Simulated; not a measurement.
# Ta(100) with 4 layers of random Ta-Rh, 2x2: scattering by chemical disorder, part 2 of 2

Wanted: resistance against the alloy's length, first Ta(100) with 4 layers of random Ta-Rh, 2x2.

unnamed code; plane-wave DFT, PBE, PAW files; ballistic transport by layer matching (Landauer), zero bias; PAW set soft_1.

So far. Step 3 (With 8 alloy layers): Over the solved energies the transmission per spin lies between 2.04 and 2.08, out of 10.3 channels of the lead on average (up to 10.5).

### 4. With 12 alloy layers

In 12 layers a share of 0.75 of the sites is given to Rh at random. A fresh draw is used; the growth of the resistance with length is what counts.

System of this step: Ta(100) with 12 layers of random Ta-Rh, 2x2. The cell holds 88 atoms: 52 Ta and 36 Rh. Its edges and angles: a = 6.605 Å, b = 6.605 Å, c = 36.328 Å, α = 90.0°, β = 90.0°, γ = 90.0°. It derives from Ta. Regions: lead, 40 atoms (40 Ta); scattering region, 48 atoms (36 Rh and 12 Ta). The structure is stacked along c, and the current runs across the ab planes.

input.yaml reads:

```yaml
crystal:
  lattice:
    - [6.60512, 0.0, 0.0]
    - [0.0, 6.60512, 0.0]
    - [0.0, 0.0, 36.32816]
  atoms:
    - { symbol: Ta, position: [0.0, 0.0, 0.0227272727] }
    - { symbol: Ta, position: [0.0, 0.5, 0.0227272727] }
    - { symbol: Ta, position: [0.5, 0.0, 0.0227272727] }
    - { symbol: Ta, position: [0.5, 0.5, 0.0227272727] }
    - { symbol: Ta, position: [0.25, 0.25, 0.0681818182] }
    - { symbol: Ta, position: [0.25, 0.75, 0.0681818182] }
    - { symbol: Ta, position: [0.75, 0.25, 0.0681818182] }
    - { symbol: Ta, position: [0.75, 0.75, 0.0681818182] }
    - { symbol: Ta, position: [0.0, 0.0, 0.1136363636] }
    - { symbol: Ta, position: [0.0, 0.5, 0.1136363636] }
    - { symbol: Ta, position: [0.5, 0.0, 0.1136363636] }
    - { symbol: Ta, position: [0.5, 0.5, 0.1136363636] }
    - { symbol: Ta, position: [0.25, 0.25, 0.1590909091] }
    - { symbol: Ta, position: [0.25, 0.75, 0.1590909091] }
    - { symbol: Ta, position: [0.75, 0.25, 0.1590909091] }
    - { symbol: Ta, position: [0.75, 0.75, 0.1590909091] }
    - { symbol: Ta, position: [0.0, 0.0, 0.2045454545] }
    - { symbol: Ta, position: [0.0, 0.5, 0.2045454545] }
    - { symbol: Ta, position: [0.5, 0.0, 0.2045454545] }
    - { symbol: Ta, position: [0.5, 0.5, 0.2045454545] }
    - { symbol: Rh, position: [0.25, 0.25, 0.25] }
    - { symbol: Rh, position: [0.25, 0.75, 0.25] }
    - { symbol: Rh, position: [0.75, 0.25, 0.25] }
    - { symbol: Rh, position: [0.75, 0.75, 0.25] }
    - { symbol: Rh, position: [0.0, 0.0, 0.2954545455] }
    - { symbol: Rh, position: [0.0, 0.5, 0.2954545455] }
    - { symbol: Ta, position: [0.5, 0.0, 0.2954545455] }
    - { symbol: Rh, position: [0.5, 0.5, 0.2954545455] }
    - { symbol: Rh, position: [0.25, 0.25, 0.3409090909] }
    - { symbol: Rh, position: [0.25, 0.75, 0.3409090909] }
    - { symbol: Rh, position: [0.75, 0.25, 0.3409090909] }
    - { symbol: Rh, position: [0.75, 0.75, 0.3409090909] }
    - { symbol: Rh, position: [0.0, 0.0, 0.3863636364] }
    - { symbol: Ta, position: [0.0, 0.5, 0.3863636364] }
    - { symbol: Rh, position: [0.5, 0.0, 0.3863636364] }
    - { symbol: Rh, position: [0.5, 0.5, 0.3863636364] }
    - { symbol: Rh, position: [0.25, 0.25, 0.4318181818] }
    - { symbol: Rh, position: [0.25, 0.75, 0.4318181818] }
    - { symbol: Rh, position: [0.75, 0.25, 0.4318181818] }
    - { symbol: Rh, position: [0.75, 0.75, 0.4318181818] }
    - { symbol: Rh, position: [0.0, 0.0, 0.4772727273] }
    - { symbol: Rh, position: [0.0, 0.5, 0.4772727273] }
    - { symbol: Rh, position: [0.5, 0.0, 0.4772727273] }
    - { symbol: Ta, position: [0.5, 0.5, 0.4772727273] }
    - { symbol: Ta, position: [0.25, 0.25, 0.5227272727] }
    - { symbol: Rh, position: [0.25, 0.75, 0.5227272727] }
    - { symbol: Ta, position: [0.75, 0.25, 0.5227272727] }
    - { symbol: Ta, position: [0.75, 0.75, 0.5227272727] }
    - { symbol: Rh, position: [0.0, 0.0, 0.5681818182] }
    - { symbol: Rh, position: [0.0, 0.5, 0.5681818182] }
    - { symbol: Rh, position: [0.5, 0.0, 0.5681818182] }
    - { symbol: Rh, position: [0.5, 0.5, 0.5681818182] }
    - { symbol: Rh, position: [0.25, 0.25, 0.6136363636] }
    - { symbol: Rh, position: [0.25, 0.75, 0.6136363636] }
    - { symbol: Rh, position: [0.75, 0.25, 0.6136363636] }
    - { symbol: Rh, position: [0.75, 0.75, 0.6136363636] }
    - { symbol: Ta, position: [0.0, 0.0, 0.6590909091] }
    - { symbol: Ta, position: [0.0, 0.5, 0.6590909091] }
    - { symbol: Rh, position: [0.5, 0.0, 0.6590909091] }
    - { symbol: Ta, position: [0.5, 0.5, 0.6590909091] }
    - { symbol: Rh, position: [0.25, 0.25, 0.7045454545] }
    - { symbol: Ta, position: [0.25, 0.75, 0.7045454545] }
    - { symbol: Rh, position: [0.75, 0.25, 0.7045454545] }
    - { symbol: Rh, position: [0.75, 0.75, 0.7045454545] }
    - { symbol: Ta, position: [0.0, 0.0, 0.75] }
    - { symbol: Rh, position: [0.0, 0.5, 0.75] }
    - { symbol: Ta, position: [0.5, 0.0, 0.75] }
    - { symbol: Rh, position: [0.5, 0.5, 0.75] }
    - { symbol: Ta, position: [0.25, 0.25, 0.7954545455] }
    - { symbol: Ta, position: [0.25, 0.75, 0.7954545455] }
    - { symbol: Ta, position: [0.75, 0.25, 0.7954545455] }
    - { symbol: Ta, position: [0.75, 0.75, 0.7954545455] }
    - { symbol: Ta, position: [0.0, 0.0, 0.8409090909] }
    - { symbol: Ta, position: [0.0, 0.5, 0.8409090909] }
    - { symbol: Ta, position: [0.5, 0.0, 0.8409090909] }
    - { symbol: Ta, position: [0.5, 0.5, 0.8409090909] }
    - { symbol: Ta, position: [0.25, 0.25, 0.8863636364] }
    - { symbol: Ta, position: [0.25, 0.75, 0.8863636364] }
    - { symbol: Ta, position: [0.75, 0.25, 0.8863636364] }
    - { symbol: Ta, position: [0.75, 0.75, 0.8863636364] }
    - { symbol: Ta, position: [0.0, 0.0, 0.9318181818] }
    - { symbol: Ta, position: [0.0, 0.5, 0.9318181818] }
    - { symbol: Ta, position: [0.5, 0.0, 0.9318181818] }
    - { symbol: Ta, position: [0.5, 0.5, 0.9318181818] }
    - { symbol: Ta, position: [0.25, 0.25, 0.9772727273] }
    - { symbol: Ta, position: [0.25, 0.75, 0.9772727273] }
    - { symbol: Ta, position: [0.75, 0.25, 0.9772727273] }
    - { symbol: Ta, position: [0.75, 0.75, 0.9772727273] }
kpoints:
  mp_grid: { grid: [4, 4, 1] }
hamiltonian:
  xc: pbe
  pseudopotentials: { kind: paw, paw: { folder: soft_1 } }
scf:
  occupations: { method: fermi_dirac, width: 0.1 }
output:
  transmission: { leads: [[0, 4]], kmesh: [8, 8], e_range: [-0.05, 0.05], de: 0.05 }
  write_potential: true
  write_density: true
  volumetric_format: npy
```

Started as:

```sh
dft run input.yaml --threads 4 --pin off --max-ram 15360MiB --backend cpu --events-out ev --progress --plain --runs-dir out
```

Numbers of over 12 decimals in the logs are rounded to 6 here.

The program printed:

```text
[...]
Crystal: 88 atoms, lattice volume = 1584.911 Å³
Basis set: ecut = 420 eV, 30897 PW (Γ)
Bands: 773, of which v1, the nominal top of the filled ones, is band 644 counted from 1 (643 counted from 0)
Symmetry: 1 space group operations
[...]
k-points: 10 of 16 (time reversal used)
[...]
SCF iter   1: F=—  HF=-747500.889627 eV  |F-HF|=—  |Δ(HF+E_count)|=         —  Δρ=3.65e-1  dr2=6.44e4  ethr=3.10e-3  ⟨swp⟩=5.2  Hψ=24553  notcnv=0
[...]
SCF iter  14: F=-747032.859184 eV  HF=-747032.859184 eV  |F-HF|=8.85e-9  |Δ(HF+E_count)|=   1.86e-9  Δρ=4.18e-7  dr2=9.52e-9  ethr=7.76e-12  ⟨swp⟩=10.0  Hψ=24743  notcnv=0
SCF 1 converged in 14 iterations: F = -747032.859184 eV  dr2 = 9.52e-9
[...]
transmission: 228 of 2278 steps passed
transmission: 456 of 2278 steps passed
[...]
transmission: 2278 of 2278 steps passed
SCF converged after 14 iterations
Free energy (F): -747032.859184 eV
[...]
Internal energy: -747028.688524 eV  (E = F + TS)
E sigma→0 (E₀):  -747030.773854 eV
Entropy (-TS):   -4.170660 eV (-47.394 meV/atom)
Fermi energy:    17.565786 eV
[...]
--- Band table (eV; the first three rows and the last of 10) ---
  k-point 0: bands = [... 640 lower, 17.8561, 17.8754, 17.9138, 17.9414, 17.9652, 17.9736, 17.9865, 18.0155, ... 125 higher]
  k-point 1: bands = [... 640 lower, 17.6466, 17.6681, 17.6808, 17.6932, 17.7147, 17.7551, 17.7677, 17.7860, ... 125 higher]
  k-point 2: bands = [... 640 lower, 17.4581, 17.4801, 17.5029, 17.5486, 17.5516, 17.5595, 17.5640, 17.5725, ... 125 higher]
  k-point 9: bands = [... 640 lower, 17.2273, 17.2365, 17.2422, 17.2610, 17.2681, 17.2727, 17.3068, 17.3251, ... 125 higher]
--- Transmission ---
  basis      : 377 plane waves across, 67 finite elements along
  points     : 34, standing for a mesh of 8 x 8
[...]
channels       : 1.048438e1 a spin
[...]
junction   : crystal 0 to crystal 0, 0.70 to 35.37 Å
    transmission   : 1.691760e0 a spin
[...]
```

It took 36 min on 4 threads of Arm Neoverse V2, shared host; peak memory 9.7 GiB; 2.1 h of CPU time.

This step gave:

- free energy: -747032.8592 eV
- energy at zero smearing: -747030.7739 eV
- Fermi energy: 17.57 eV
- transmission per spin nearest the Fermi level: 1.692
- step of the lead's potential: 17.8 meV

Per spin. Table of transmission, zone mean by energy, zero at the Fermi level:

```tsv
energy (eV)	transmission, zone mean
-0.0500	1.65
0.0000	1.69
0.0500	1.68
```

Over the solved energies the transmission per spin lies between 1.65 and 1.69, out of 10.3 channels of the lead on average (up to 10.5).

### 5. Resistance against length

This step: plane-wave DFT, PBE, PAW files; ballistic transport by layer matching (Landauer), zero bias; residual resistivity from the slope of the area resistance, atoms on the host's lattice; PAW set soft_1.

Numbers from this step:

```
resistivity           : 123.0 µΩ cm
intercept             : 0.4416 fΩ m²
scatter about the fit : 0.08966 fΩ m²
```

Resistance, by row:

```tsv
run	length (Å)	T	channels N	RA (fΩ m²)
n4	6.605	3.244	10.34	1.191
n8	13.21	2.056	10.34	2.194
n12	19.82	1.675	10.34	2.816
```

The area resistance by length of the alloy:

```tsv
length of the alloy (Å)	area resistance (fΩ m²)
6.61	1.19
13.21	2.19
19.82	2.82
```

The area resistance goes from 1.2 to 2.8 fΩ m² between 6.6 and 19.8 Å, a slope of 123 µΩ cm.

By hand from the end points: (2.816 − 1.191) fΩ m² / (19.82 − 6.61) Å = 123 µΩ cm, since 1 fΩ m² per Å is 1000 µΩ cm.

### 6. Summary of results

* resistivity from the slope: 123 µΩ cm
* area resistance over 6.61 Å: 1.19 fΩ m²
* area resistance over 13.2 Å: 2.19 fΩ m²
* area resistance over 19.8 Å: 2.82 fΩ m²

What this shows: The slope gives 123 µΩ cm. The points scatter by 0.090 fΩ m² about the line, with one random draw a length in a 2x2 cell, so the slope is a rough value. Read with a model of isotropic scattering on a spherical Fermi surface and the lead's 1.8×10¹⁵ S/m², this slope means a mean free path near 3.3 Å (a rough figure, since the alloy's own channel count differs); over these lengths the model's slope is within 3 % of its bulk resistivity, though a free path of a few ångströms strains the picture. The atoms sit on the host's lattice, so scattering by size misfit is left out. With 75 % of Rh, whose own structure is another, this is a hypothetical phase. Spin-orbit coupling is left out, which matters for Ta.

[Logs are printed without paths, hosts, clocks, repeated set-up lines and the standing remarks that a program may print on its own settings, such as how far it seeks lower states.]

[Hosts, paths, dates, database ids (printed as entryN), source tags and the programs' standing remarks are cut or masked in the printed files.]
